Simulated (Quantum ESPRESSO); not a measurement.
# Wannier-interpolated electron–phonon scattering in Sc (P6_3/mmc), part 2 of 5

How strongly do phonons scatter the electrons of Sc (P6_3/mmc), and how dense must the meshes be?

Quantum ESPRESSO 7.5; DFT PBE, scalar-relativistic, plane waves, PseudoDojo 0.4.1 norm-conserving pseudopotentials.

So far. Step 2 (Relaxation): The volume ends at 24.62 Å³ an atom, -1.5 % from the start. Step 3 (Ground state): The Fermi level lies at 9.260 eV and the pressure is -0.0053 GPa.

**4. Phonons on the coarse mesh**

ph.x gives the dynamical matrices and the changes of the potential on a coarse q mesh, which EPW interpolates.

ph.in

```
phonons
&inputph
   prefix = 'x'
   outdir = './tmp'
   tr2_ph = 1.0d-14
   fildyn = 'x.dyn'
   fildvscf = 'dvscf'
   ldisp = .true.
   nq1 = 3
   nq2 = 3
   nq3 = 2
   alpha_mix(1) = 0.5
   amass(1) = 44.9559
/
```

On the command line:

```bash
OMP_NUM_THREADS=1 mpirun -n 8 ph.x -nk 8 -in ph.in > ph.out
```

Log:

```text
[banner, memory and clock lines left out]
Program PHONON v.7.5

     ./tmp/x.save/

     IMPORTANT: XC functional enforced from input :
     Exchange-correlation= PBE
                           (   1   4   3   4   0   0   0)
     Any further DFT definition will be discarded
     Please, verify this is what you really want

     G-vector sticks info

     Reading collected, re-writing distributed wavefunctions in ./tmp/

     Dynamical matrices for ( 3, 3, 2)  uniform grid of q-points
     (   6 q-points):
       N         xq(1)         xq(2)         xq(3)
       1   0.000000000   0.000000000   0.000000000
       2   0.000000000   0.000000000  -0.321166603
       3   0.000000000   0.384900181   0.000000000
       4   0.000000000   0.384900181  -0.321166603
       5   0.333333333   0.577350278   0.000000000
       6   0.333333333   0.577350278  -0.321166603

     Number and degeneracy of irreps per q-point
       N         xq(1)         xq(2)         xq(3)   N irreps
       1   0.000000000   0.000000000   0.000000000       4
        1   2   1   2
       2   0.000000000   0.000000000  -0.321166603       2
        2   4
       3   0.000000000   0.384900181   0.000000000       6
     No degeneracy
       4   0.000000000   0.384900181  -0.321166603       6
     No degeneracy
       5   0.333333333   0.577350278   0.000000000       4
        1   2   2   1
       6   0.333333333   0.577350278  -0.321166603       3
        2   2   2

     Saving dvscf to file. Distribute only q points, not irreducible representations.

     Calculation of q =    0.0000000   0.0000000   0.0000000

     phonons

     bravais-lattice index     =            0
     lattice parameter (alat)  =       6.2694  a.u.
     unit-cell volume          =     332.2394 (a.u.)^3
     number of atoms/cell      =            2
     number of atomic types    =            1
     kinetic-energy cut-off    =      78.0000  Ry
     charge density cut-off    =     312.0000  Ry
     convergence threshold     =      1.0E-14
     beta                      =       0.5000
     number of iterations used =            4
     Exchange-correlation= PBE
                           (   1   4   3   4   0   0   0)

     celldm(1)=    6.26941  celldm(2)=    0.00000  celldm(3)=    0.00000
     celldm(4)=    0.00000  celldm(5)=    0.00000  celldm(6)=    0.00000

     crystal axes: (cart. coord. in units of alat)
               a(1) = (  1.0000  0.0000  0.0000 )
               a(2) = ( -0.5000  0.8660  0.0000 )
               a(3) = (  0.0000  0.0000  1.5568 )

     reciprocal axes: (cart. coord. in units 2 pi/alat)
               b(1) = (  1.0000  0.5774 -0.0000 )
               b(2) = (  0.0000  1.1547  0.0000 )
               b(3) = (  0.0000 -0.0000  0.6423 )

     Atoms inside the unit cell:

     Cartesian axes

     site n.  atom      mass           positions (alat units)
        1  Sc     44.9559   tau(    1) = (   -0.00000    0.57735    0.38921  )
        2  Sc     44.9559   tau(    2) = (    0.50000    0.28868    1.16762  )

     Computing dynamical matrix for
                    q = (   0.0000000   0.0000000   0.0000000 )

     25 Sym.Ops. (with q -> -q+G )

     G cutoff =  310.6338  (  30973 G-vectors)     FFT grid: ( 36, 36, 60)

     number of k points=    48  Marzari-Vanderbilt smearing, width (Ry)=  0.0200

     PseudoPot. # 1 for Sc read from file:
     ./pseudo/Sc.upf
     Pseudo is Norm-conserving + core correction, Zval = 11.0
     Using radial grid of 1662 points,  6 beta functions with:
                l(1) =   0
                l(2) =   0
                l(3) =   1
                l(4) =   1
                l(5) =   2
                l(6) =   2

     Mode symmetry, D_6h(6/mmm) point group:

     Atomic displacements:
     There are    4 irreducible representations

     Representation     1      1 modes -  To be done

     Representation     2      2 modes -  To be done

     Representation     3      1 modes -  To be done

     Representation     4      2 modes -  To be done

     Alpha used in Ewald sum =   2.8000

     Representation #   1 mode #   1

     Self-consistent Calculation

     Pert. #  1: Fermi energy shift (Ry) =    -1.1565E-18    -1.9592E-39

      thresh= 1.000E-02 alpha_mix =  0.500 |ddv_scf|^2 =  2.062E-04

     Pert. #  1: Fermi energy shift (Ry) =     1.1565E-18    -1.2245E-40

      thresh= 1.436E-03 alpha_mix =  0.500 |ddv_scf|^2 =  1.915E-04

     Pert. #  1: Fermi energy shift (Ry) =    -3.6140E-20     4.8979E-40

      thresh= 1.384E-03 alpha_mix =  0.500 |ddv_scf|^2 =  4.014E-08

     Pert. #  1: Fermi energy shift (Ry) =    -7.2280E-20    -3.8265E-42

      thresh= 2.003E-05 alpha_mix =  0.500 |ddv_scf|^2 =  2.514E-09

     Pert. #  1: Fermi energy shift (Ry) =     7.2280E-20     3.8265E-42

      thresh= 5.014E-06 alpha_mix =  0.500 |ddv_scf|^2 =  2.442E-11

     Pert. #  1: Fermi energy shift (Ry) =    -7.2280E-20     1.1958E-43

      thresh= 4.942E-07 alpha_mix =  0.500 |ddv_scf|^2 =  1.765E-12

     Pert. #  1: Fermi energy shift (Ry) =     7.2280E-20     2.3915E-43

      thresh= 1.329E-07 alpha_mix =  0.500 |ddv_scf|^2 =  4.712E-15

     End of self-consistent calculation

     Convergence has been achieved

     Representation #   2 modes #   2   3

     Self-consistent Calculation

     Pert. #  1: Fermi energy shift (Ry) =     8.3122E-19    -2.0816E-39
     Pert. #  2: Fermi energy shift (Ry) =     4.3368E-19     2.2041E-39

      thresh= 1.000E-02 alpha_mix =  0.500 |ddv_scf|^2 =  2.177E-06

     Pert. #  1: Fermi energy shift (Ry) =     9.0350E-20     9.5662E-43
     Pert. #  2: Fermi energy shift (Ry) =     2.8912E-19    -2.3915E-42

      thresh= 1.476E-04 alpha_mix =  0.500 |ddv_scf|^2 =  1.302E-08

     Pert. #  1: Fermi energy shift (Ry) =     1.2649E-19     0.0000E+00
     Pert. #  2: Fermi energy shift (Ry) =    -7.2280E-20    -2.0328E-42

      thresh= 1.141E-05 alpha_mix =  0.500 |ddv_scf|^2 =  2.433E-09

     Pert. #  1: Fermi energy shift (Ry) =     3.9754E-19    -5.0820E-43
     Pert. #  2: Fermi energy shift (Ry) =    -5.7824E-19    -2.9296E-42

      thresh= 4.932E-06 alpha_mix =  0.500 |ddv_scf|^2 =  3.286E-11

     Pert. #  1: Fermi energy shift (Ry) =    -8.6736E-19     2.8848E-42
[...]
thresh= 5.732E-07 alpha_mix =  0.500 |ddv_scf|^2 =  3.216E-13

[...]
thresh= 5.671E-08 alpha_mix =  0.500 |ddv_scf|^2 =  8.734E-15

     End of self-consistent calculation

     Convergence has been achieved

     Representation #   3 mode #   4

     Self-consistent Calculation

[...]
thresh= 1.000E-02 alpha_mix =  0.500 |ddv_scf|^2 =  6.883E-06

[...]
End of self-consistent calculation

     Convergence has been achieved

     Representation #   3 modes #   4   5

     Self-consistent Calculation

[...]
End of self-consistent calculation

     Convergence has been achieved

     Representation #   4 mode #   6

     Self-consistent Calculation

[...]
End of self-consistent calculation

     Convergence has been achieved

     Number of q in the star =    2
     List of q in the star:
          1   0.333333333   0.577350278   0.000000000
          2  -0.333333333  -0.577350278   0.000000000

     Diagonalizing the dynamical matrix

     q = (    0.333333333   0.577350278   0.000000000 )

 **************************************************************************
     freq (    1) =       5.098228 [THz] =     170.058571 [cm-1]
     freq (    2) =       5.098228 [THz] =     170.058586 [cm-1]
     freq (    3) =       5.324636 [THz] =     177.610727 [cm-1]
     freq (    4) =       5.324636 [THz] =     177.610740 [cm-1]
     freq (    5) =       6.089337 [THz] =     203.118420 [cm-1]
     freq (    6) =       6.221574 [THz] =     207.529359 [cm-1]
 **************************************************************************

     Calculation of q =    0.3333333   0.5773503  -0.3211666

     G-vector sticks info

     Title:
     phonons

     bravais-lattice index     =            0
     lattice parameter (alat)  =       6.2694  a.u.
     unit-cell volume          =     332.2394 (a.u.)^3
     number of atoms/cell      =            2
     number of atomic types    =            1
     number of electrons       =        22.00
     number of Kohn-Sham states=           15
     kinetic-energy cutoff     =      78.0000  Ry
     charge density cutoff     =     312.0000  Ry
     Exchange-correlation= PBE
                           (   1   4   3   4   0   0   0)

     celldm(1)=   6.269414  celldm(2)=   0.000000  celldm(3)=   0.000000
     celldm(4)=   0.000000  celldm(5)=   0.000000  celldm(6)=   0.000000

     crystal axes: (cart. coord. in units of alat)
               a(1) = (   1.000000   0.000000   0.000000 )
               a(2) = (  -0.500000   0.866025   0.000000 )
               a(3) = (   0.000000   0.000000   1.556824 )

     reciprocal axes: (cart. coord. in units 2 pi/alat)
               b(1) = (  1.000000  0.577350 -0.000000 )
               b(2) = (  0.000000  1.154701  0.000000 )
               b(3) = (  0.000000 -0.000000  0.642333 )

     PseudoPot. # 1 for Sc read from file:
     ./pseudo/Sc.upf
     Pseudo is Norm-conserving + core correction, Zval = 11.0
     Using radial grid of 1662 points,  6 beta functions with:
                l(1) =   0
                l(2) =   0
                l(3) =   1
                l(4) =   1
                l(5) =   2
                l(6) =   2

     atomic species   valence    mass     pseudopotential
     Sc               11.00    44.95590     Sc( 1.00)

     24 Sym. Ops., with inversion, found

   Cartesian axes

     site n.     atom                  positions (alat units)
         1        Sc     tau(   1) = (  -0.0000001   0.5773503   0.3892061  )
         2        Sc     tau(   2) = (   0.5000000   0.2886751   1.1676183  )

     number of k points=   152  Marzari-Vanderbilt smearing, width (Ry)=  0.0200

     Number of k-points >= 100: set verbosity='high' to print them.

     Dense  grid:    30973 G-vectors     FFT dimensions: (  36,  36,  60)

     The potential is recalculated from file :
     ./tmp/_ph0/x.q_6/x.save/charge-density

     Starting wfcs are   20 atomic wfcs

     Band Structure Calculation
     Davidson diagonalization with overlap

     ethr =  4.55E-11,  avg # of iterations = 23.1

     End of band structure calculation

     Number of k-points >= 100: set verbosity='high' to print the bands.

     the Fermi energy is     9.2598 ev

     Writing config to output data dir ./tmp/_ph0/x.q_6/x.save/ :
     XML data file

     phonons

     bravais-lattice index     =            0
     lattice parameter (alat)  =       6.2694  a.u.
     unit-cell volume          =     332.2394 (a.u.)^3
     number of atoms/cell      =            2
     number of atomic types    =            1
     kinetic-energy cut-off    =      78.0000  Ry
     charge density cut-off    =     312.0000  Ry
     convergence threshold     =      1.0E-14
     beta                      =       0.5000
     number of iterations used =            4
     Exchange-correlation= PBE
                           (   1   4   3   4   0   0   0)

     celldm(1)=    6.26941  celldm(2)=    0.00000  celldm(3)=    0.00000
     celldm(4)=    0.00000  celldm(5)=    0.00000  celldm(6)=    0.00000

     crystal axes: (cart. coord. in units of alat)
               a(1) = (  1.0000  0.0000  0.0000 )
               a(2) = ( -0.5000  0.8660  0.0000 )
               a(3) = (  0.0000  0.0000  1.5568 )

     reciprocal axes: (cart. coord. in units 2 pi/alat)
               b(1) = (  1.0000  0.5774 -0.0000 )
               b(2) = (  0.0000  1.1547  0.0000 )
               b(3) = (  0.0000 -0.0000  0.6423 )

     Atoms inside the unit cell:

     Cartesian axes

     site n.  atom      mass           positions (alat units)
        1  Sc     44.9559   tau(    1) = (   -0.00000    0.57735    0.38921  )
        2  Sc     44.9559   tau(    2) = (    0.50000    0.28868    1.16762  )

     Computing dynamical matrix for
                    q = (   0.3333333   0.5773503  -0.3211666 )

     12 Sym.Ops. (no q -> -q+G )

     G cutoff =  310.6338  (  30973 G-vectors)     FFT grid: ( 36, 36, 60)

     number of k points=   152  Marzari-Vanderbilt smearing, width (Ry)=  0.0200

     PseudoPot. # 1 for Sc read from file:
     ./pseudo/Sc.upf
     Pseudo is Norm-conserving + core correction, Zval = 11.0
     Using radial grid of 1662 points,  6 beta functions with:
                l(1) =   0
                l(2) =   0
                l(3) =   1
                l(4) =   1
                l(5) =   2
                l(6) =   2

     Atomic displacements:
     There are    3 irreducible representations

     Representation     1      2 modes -  To be done

     Representation     2      2 modes -  To be done

     Representation     3      2 modes -  To be done

     Alpha used in Ewald sum =   2.8000

     Representation #   1 modes #   1   2

     Self-consistent Calculation

[...]
End of self-consistent calculation

     Convergence has been achieved

     Representation #   2 modes #   3   4

     Self-consistent Calculation

[...]
End of self-consistent calculation

     Convergence has been achieved

     Representation #   3 modes #   5   6

     Self-consistent Calculation

      thresh= 1.000E-02 alpha_mix =  0.500 |ddv_scf|^2 =  1.875E-05

      thresh= 4.330E-04 alpha_mix =  0.500 |ddv_scf|^2 =  1.303E-05

      thresh= 3.609E-04 alpha_mix =  0.500 |ddv_scf|^2 =  1.476E-08

      thresh= 1.215E-05 alpha_mix =  0.500 |ddv_scf|^2 =  8.922E-10

      thresh= 2.987E-06 alpha_mix =  0.500 |ddv_scf|^2 =  9.964E-12

      thresh= 3.157E-07 alpha_mix =  0.500 |ddv_scf|^2 =  1.072E-12

      thresh= 1.035E-07 alpha_mix =  0.500 |ddv_scf|^2 =  1.164E-14

      thresh= 1.079E-08 alpha_mix =  0.500 |ddv_scf|^2 =  9.429E-16

     End of self-consistent calculation

     Convergence has been achieved

     Number of q in the star =    2
     List of q in the star:
          1   0.333333333   0.577350278  -0.321166603
          2  -0.333333333  -0.577350278   0.321166603

     Diagonalizing the dynamical matrix

     q = (    0.333333333   0.577350278  -0.321166603 )

 **************************************************************************
     freq (    1) =       3.242218 [THz] =     108.148742 [cm-1]
     freq (    2) =       3.242218 [THz] =     108.148742 [cm-1]
     freq (    3) =       5.746104 [THz] =     191.669405 [cm-1]
     freq (    4) =       5.746104 [THz] =     191.669405 [cm-1]
     freq (    5) =       5.929812 [THz] =     197.797253 [cm-1]
     freq (    6) =       5.929812 [THz] =     197.797253 [cm-1]
 **************************************************************************
```

Run time: 21 min. Hardware: 8 MPI ranks of Arm Neoverse V2, shared host.

This step gave:

```
lowest frequency off the zone centre                                            : 94.92 cm⁻¹
largest magnitude of the acoustic modes at the zone centre, before the sum rule : 17.39 cm⁻¹
```

Frequencies at the irreducible wavevectors:

| q1 | q2 | q3 | star | mode 1 (cm⁻¹) | mode 2 (cm⁻¹) | mode 3 (cm⁻¹) | mode 4 (cm⁻¹) | mode 5 (cm⁻¹) | mode 6 (cm⁻¹) |
| --- | --- | --- | --- | --- | --- | --- | --- | --- | --- |
| 0 | 0 | 0 | 1 | 8.5 | 17.4 | 17.4 | 137 | 137 | 229.7 |
| 0 | 0 | 0.5 | 1 | 94.9 | 94.9 | 94.9 | 94.9 | 160.1 | 160.1 |
| 0 | 0.3333 | 0 | 6 | 104.4 | 111.1 | 176.1 | 188.4 | 197.1 | 221.3 |
| 0 | 0.3333 | 0.5 | 6 | 131.4 | 131.4 | 144.9 | 144.9 | 193 | 193 |
| 0.3333 | 0.3333 | 0 | 2 | 170.1 | 170.1 | 177.6 | 177.6 | 203.1 | 207.5 |
| 0.3333 | 0.3333 | 0.5 | 2 | 108.1 | 108.1 | 191.7 | 191.7 | 197.8 | 197.8 |

The lowest mode off the zone centre lies at 94.9 cm⁻¹ and the highest of all solved modes at 230 cm⁻¹, so the solved wavevectors are stable. The acoustic modes at the centre lie within 17 cm⁻¹ of zero before the sum rule is imposed.

**5. Bands for the check**

Bands on a path serve later as the test of the Wannier interpolation; inside the frozen window, points that lie on the coarse mesh match by construction, and those between them test it.

bands.in

```
&control
   calculation = 'bands'
   prefix = 'x'
   outdir = './tmp'
   pseudo_dir = './pseudo'
   verbosity = 'high'
/
&system
   ibrav = 0
   nat = 2
   ntyp = 1
   ecutwfc = 78.0
   occupations = 'smearing'
   smearing = 'mv'
   degauss = 0.02
   nbnd = 53
/
&electrons
   conv_thr = 1.0d-10
/
ATOMIC_SPECIES
 Sc     44.9559  Sc.upf
CELL_PARAMETERS angstrom
     3.317631100    0.000000000    0.000000000
    -1.658815600    2.873152800    0.000000000
     0.000000000    0.000000000    5.164969000
ATOMIC_POSITIONS crystal
 Sc     0.333333300   0.666666700   0.250000000
 Sc     0.666666700   0.333333300   0.750000000
K_POINTS crystal
40
 0.00000000 0.00000000 0.00000000 0.02500000
 0.05555556 -0.00000000 0.00000000 0.02500000
 0.11111111 -0.00000000 0.00000000 0.02500000
 0.16666667 -0.00000000 0.00000000 0.02500000
[the list of k-points goes on]
```

On the command line:

```bash
OMP_NUM_THREADS=1 mpirun -n 8 pw.x -nk 8 -in bands.in > bands.out
```

Log:

```text
[banner, memory and clock lines left out]
[...]
number of Kohn-Sham states=           53
```

Run time: 12 s. Hardware: 8 MPI ranks; 93 s of CPU time.

**6. States on the coarse mesh**

Wannier functions need the states on a full uniform k mesh, and the couplings need it to be a multiple of the q mesh.

nscf.in

```
&control
   calculation = 'nscf'
   prefix = 'x'
   outdir = './tmp'
   pseudo_dir = './pseudo'
   verbosity = 'high'
/
&system
   ibrav = 0
   nat = 2
   ntyp = 1
   ecutwfc = 78.0
   occupations = 'smearing'
   smearing = 'mv'
   degauss = 0.02
   nbnd = 53
/
&electrons
   conv_thr = 1.0d-11
/
ATOMIC_SPECIES
 Sc     44.9559  Sc.upf
CELL_PARAMETERS angstrom
     3.317631100    0.000000000    0.000000000
    -1.658815600    2.873152800    0.000000000
     0.000000000    0.000000000    5.164969000
ATOMIC_POSITIONS crystal
 Sc     0.333333300   0.666666700   0.250000000
 Sc     0.666666700   0.333333300   0.750000000
K_POINTS crystal
486
 0.00000000 0.00000000 0.00000000 0.00205761
 0.00000000 0.00000000 0.16666667 0.00205761
 0.00000000 0.00000000 0.33333333 0.00205761
 0.00000000 0.00000000 0.50000000 0.00205761
[the list of k-points goes on]
```

On the command line:

```bash
OMP_NUM_THREADS=1 mpirun -n 8 pw.x -nk 8 -in nscf.in > nscf.out
```

Log:

```text
[banner, memory and clock lines left out]
[...]
number of Kohn-Sham states=           53
     the Fermi energy is     9.2598 ev
```

Run time: 2.3 min. Hardware: 8 MPI ranks; 19 min of CPU time.

[end of part 2 of 5]

[The logs of pw.x and epw.x are selected lines.]

[Logs are printed without paths, hosts, clocks, repeated set-up lines and the standing remarks that a program may print on its own settings, such as how far it seeks lower states.]

[Hosts, paths, dates, database ids (printed as entryN), source tags and the programs' standing remarks are cut or masked in the printed files.]
